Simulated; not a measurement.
# Sn on Ti(0001), hcp start, 2x2 cell: photoemission fingerprints, part 4 of 6

Wanted: core-level shifts and unfolded surface bands for Sn on Ti(0001), hcp start, 2x2 cell. Spin–orbit coupling is left out of the bands throughout.

DFT, PBE, plane-wave PAW, default files, scalar-relativistic (the session's first sound run).

So far, work function, upper face (eV): step 2 (the clean face) 4.41; step 3 (relaxing the atoms) 4.64; step 4 (layer-resolved bands, DOS and potential) 4.64.

In doubt: the core-hole state may not be the lowest, which bears on core levels.

## 5. Core holes

XPS shifts tell sites apart. Each chosen atom gets a core hole in a self-consistent pass of its own.

input.yaml

```yaml
crystal:
  lattice:
    - [5.88, 0.0, 0.0]
    - [2.94, 5.0922293743, 0.0]
    - [0.0, 0.0, 23.725]
  atoms:
    - { symbol: Sn_h, position: [0.3333195955, 0.3333308355, 0.7034415682] }
    - { symbol: Ti_h, position: [8.816e-07, 4.75e-08, 0.6159163556] }
    - { symbol: Ti, position: [0.493887003, 0.0122363621, 0.6062605617] }
    - { symbol: Ti, position: [0.0122369662, 0.4938846683, 0.6062619469] }
    - { symbol: Ti_h, position: [0.4938863124, 0.4938822361, 0.606259698] }
    - { symbol: Ti, position: [0.836828981, 0.3263506654, 0.5166639747] }
    - { symbol: Ti, position: [0.3333418358, 0.3333327186, 0.5107234679] }
    - { symbol: Ti, position: [0.8368303225, 0.8368250288, 0.5166636566] }
    - { symbol: Ti, position: [0.3263531704, 0.8368250835, 0.5166642093] }
    - { symbol: Ti_h, position: [0.0, 0.0, 0.414120126] }
    - { symbol: Ti, position: [0.5, 0.0, 0.414120126] }
    - { symbol: Ti, position: [0.0, 0.5, 0.414120126] }
    - { symbol: Ti, position: [0.5, 0.5, 0.414120126] }
    - { symbol: Ti, position: [0.833333333, 0.333333333, 0.316122234] }
    - { symbol: Ti, position: [0.333333333, 0.333333333, 0.316122234] }
    - { symbol: Ti, position: [0.833333333, 0.833333333, 0.316122234] }
    - { symbol: Ti, position: [0.333333333, 0.833333333, 0.316122234] }
kpoints:
  mp_grid: { grid: [6, 6, 1] }
scf:
  occupations: { method: fermi_dirac, width: 0.05 }
  n_extra_bands: 14
hamiltonian:
  xc: pbe
  pseudopotentials: { kind: paw }
output:
  forces: true
  write_potential: true
  volumetric_format: []
  core_levels:
    shells: { Sn_h: "3d", Ti_h: "2p" }
    counted_from: fermi_level
    add_spin: false
efield:
  axis: 3
  dipole_correction: true
```

Command:

```bash
> dft run input.yaml --threads 8 --pin off --max-ram 20480MiB --backend cpu --events-out ev --progress --plain --runs-dir out
```

Numbers of over 12 decimals in the logs are rounded to 6 here.

The log of the run:

```text
[...]
Crystal: 17 atoms, lattice volume = 710.381 Å³
Basis set: ecut = 420 eV, 13831 PW (Γ), exchange–correlation on 80×80×320 points (8 copies of the dense FFT grid, shifted against one another)
Bands: 117, of which v1, the nominal top of the filled ones, is band 103 counted from 1 (102 counted from 0)
Symmetry: 2 space group operations
[...]
k-points: 13 of 36 (time reversal used)
[...]
SCF iter   1: F=—  HF=-46012.526756 eV  |F-HF|=—  |Δ(HF+E_count)|=         —  Δρ=7.99e-3  dr2=5.38e0  ethr=1.77e-3  p=-0.070 e·Å  D=-1.78e-2 V/Å  ΔV_dip=0.42 eV  dr2_dipole=1.74e0  V_vac-E_F(+/−)=4.60/4.19 eV  ⟨swp⟩=9.3  Hψ=7087  notcnv=0
[...]
SCF iter   9: F=-46012.459093 eV  HF=-46012.459093 eV  |F-HF|=1.55e-8  |Δ(HF+E_count)|=   3.06e-7  Δρ=2.48e-6  dr2=7.41e-8  ethr=4.85e-11  p=-0.032 e·Å  D=-8.03e-3 V/Å  ΔV_dip=0.19 eV  dr2_dipole=6.30e-10  V_vac-E_F(+/−)=4.64/4.45 eV  ⟨swp⟩=19.6  Hψ=13249  notcnv=0
[...]
SCF 1 converged in 9 iterations: F = -46012.459093 eV  dr2 = 7.41e-8
[...]
── core hole 1/4: 3d of Sn_h 0 ──
── 3d of Sn_h 0: 483.657 eV over the cell without the hole, in 12 iterations ──
── core hole 2/4: 2p of Ti_h 1 ──
── 2p of Ti_h 1: 454.159 eV over the cell without the hole, in 13 iterations ──
── core hole 3/4: 2p of Ti_h 4 ──
── 2p of Ti_h 4: 453.871 eV over the cell without the hole, in 13 iterations ──
── core hole 4/4: 2p of Ti_h 9 ──
── 2p of Ti_h 9: 453.931 eV over the cell without the hole, in 13 iterations ──
SCF converged after 9 iterations
Free energy (F): -46012.459093 eV
[...]
Internal energy: -46012.229300 eV  (E = F + TS)
E sigma→0 (E₀):  -46012.344196 eV
Entropy (-TS):   -0.229794 eV (-13.517 meV/atom)
Fermi energy:    3.152327 eV
Dipole field:    D = -0.008008 V/Å  (p = -0.031440 e·Å, saw-weighted, corrected)
Work function:   Φ+ = 4.6396 eV   Φ− = 4.4495 eV
[...]
--- Forces (eV/Å), atoms counted from 1 ---
  atom   1  Sn_h     0.00017842     0.00010301     0.01455088
  atom   2  Ti_h     0.00008782     0.00005070    -0.01430064
  atom   3  Ti      -0.00007095     0.00583690    -0.00242999
  atom   4  Ti       0.00501943    -0.00297989    -0.00242999
  atom   5  Ti_h    -0.00520150    -0.00300309    -0.00175979
  atom   6  Ti       0.00009258    -0.00689583     0.01147193
  atom   7  Ti      -0.00014649    -0.00008458    -0.00470726
  atom   8  Ti       0.00591148     0.00341300     0.01156557
  atom   9  Ti      -0.00592567     0.00352809     0.01147193
  atom  10  Ti_h     0.00000438     0.00000253    -0.32110967
  atom  11  Ti       0.00000262    -0.11058920    -0.65070560
  atom  12  Ti      -0.09577174     0.05529687    -0.65070560
  atom  13  Ti       0.09580652     0.05531392    -0.65074910
  atom  14  Ti       0.00001162     0.03020266     0.57114775
  atom  15  Ti      -0.00000554    -0.00000320     0.53653671
  atom  16  Ti      -0.02615354    -0.01509976     0.57114373
  atom  17  Ti       0.02616208    -0.01509127     0.57114775
  max |Σ_I F_I| component: 1.39e-4 eV/Å
--- Band table (eV; the first three rows and the last of 13) ---
  k-point 0: bands = [... 99 lower, 3.3790, 3.4032, 3.4032, 3.4788, 3.5977, 3.7824, 3.7824, 3.8319, ... 10 higher]
  k-point 1: bands = [... 99 lower, 3.2345, 3.3363, 3.3406, 3.3693, 3.4662, 3.5760, 3.6163, 3.7043, ... 10 higher]
  k-point 2: bands = [... 99 lower, 2.9348, 3.0995, 3.1416, 3.1513, 3.1907, 3.2798, 3.3479, 3.3892, ... 10 higher]
  k-point 12: bands = [... 99 lower, 2.6659, 2.8423, 2.8501, 2.9460, 3.0483, 3.1043, 3.1682, 3.2403, ... 10 higher]
--- Core levels from the Fermi level (as output.core_levels.counted_from types it; a hole's nearest image at 5.9 Å) ---
  the holes have no spin, as output.core_levels.add_spin types it
  atom         alike  shell      binding/eV   shift/eV difference/eV images/eV   SCF
  Sn_h 0           1     3d         483.657     +0.000       483.657         –    12
  Ti_h 1           1     2p         454.159     +0.000       454.159         –    13
  Ti_h 4           1     2p         453.871     -0.287       453.871         –    13
  Ti_h 9           1     2p         453.931     -0.228       453.931         –    13
  the dataset of Sn_h with a 3d hole: scattering error 0.004 eV; free atom: scalar-relativistic, large and small components
  the two lines of Sn_h's 3d: 3d3/2 +5.041 eV and 3d5/2 -3.361 eV off its levels, 2 : 3 in strength
  the dataset of Ti_h with a 2p hole: scattering error 0.003 eV; free atom: scalar-relativistic, large and small components
  the two lines of Ti_h's 2p: 2p1/2 +3.743 eV and 2p3/2 -1.871 eV off its levels, 1 : 2 in strength
```

Run time: 2.9 min. Hardware: 8 threads of Arm Neoverse V1, shared host; peak memory 3.5 GiB.

Levels are total-energy differences with one electron taken from the core. The electron goes to the Fermi level, so the difference is a binding energy from E_F. The hole's nearest image is 5.9 Å away, and the holes carry no spin, so absolute levels are rough.

| atom | region | shell | level (eV) | shift (eV) | potential at nucleus, shift (V) | j lines (eV) | doubts |
| --- | --- | --- | --- | --- | --- | --- | --- |
| Sn1 | adsorbate | 3d | 483.66 | - | +0.00 | 488.70 / 480.30 | - |
| Ti2 | layer 1 | 2p | 454.16 | +0.23 | +0.53 | 457.90 / 452.29 | - |
| Ti5 | layer 1 | 2p | 453.87 | -0.06 | +0.04 | 457.61 / 452.00 | - |
| Ti10 | layer 3 | 2p | 453.93 | +0.00 | +0.00 | 457.67 / 452.06 | - |

Levels of p, d and f shells are means over their two j lines, weighted by degeneracy; the splitting comes from the atom's own solve. Shifts count from the last listed atom of each element. A higher potential at the nucleus binds core electrons more tightly, so that column is a rough initial-state shift.

The Ti 2p lines of the listed atoms alone (other atoms of the cell aren't counted), as Gaussians 0.8 eV wide, no depth weighting. The intensity by Ti 2p level; read off at these points:

| Ti 2p level (eV) | intensity (%) |
| --- | --- |
| 450.500 | 0.00307 |
| 450.750 | 0.0644 |
| 451.000 | 0.780 |
| 451.250 | 5.55 |
| 451.500 | 23.7 |
| 451.750 | 60.9 |
| 452.000 | 95.4 |
| 452.101 | 100.0 |
| 452.250 | 92.9 |
| 452.500 | 56.6 |
| 452.750 | 21.7 |
| 453.000 | 5.19 |
| 453.250 | 0.764 |
| 453.500 | 0.0685 |
| 453.750 | 0.00363 |
| 454.000 | 1.1e-4 |
| 454.250 | 0 |
| 454.500 | 0 |
| 454.750 | 0 |
| 455.000 | 0 |
| 455.250 | 0 |
| 455.500 | 0 |
| 455.750 | 0 |
| 456.000 | 3.3e-4 |
| 456.250 | 0.00868 |
| 456.500 | 0.132 |
| 456.750 | 1.21 |
| 457.000 | 6.52 |
| 457.250 | 21.0 |
| 457.500 | 41.3 |
| 457.750 | 49.8 |
| 458.000 | 37.6 |
| 458.250 | 17.8 |
| 458.500 | 5.30 |
| 458.750 | 0.979 |
| 459.000 | 0.110 |
| 459.250 | 0.00732 |

(Part 4 of 6 ends here.)

[Logs are printed without paths, hosts, clocks, repeated set-up lines and the standing remarks that a program may print on its own settings, such as how far it seeks lower states.]

[Hosts, paths, dates, database ids (printed as entryN), source tags and the programs' standing remarks are cut or masked in the printed files.]

[Maps of the electrostatic potential energy from the program leave out the sawtooth potential of an applied field or a dipole correction, so their vacuum need not be flat; work functions include it.]
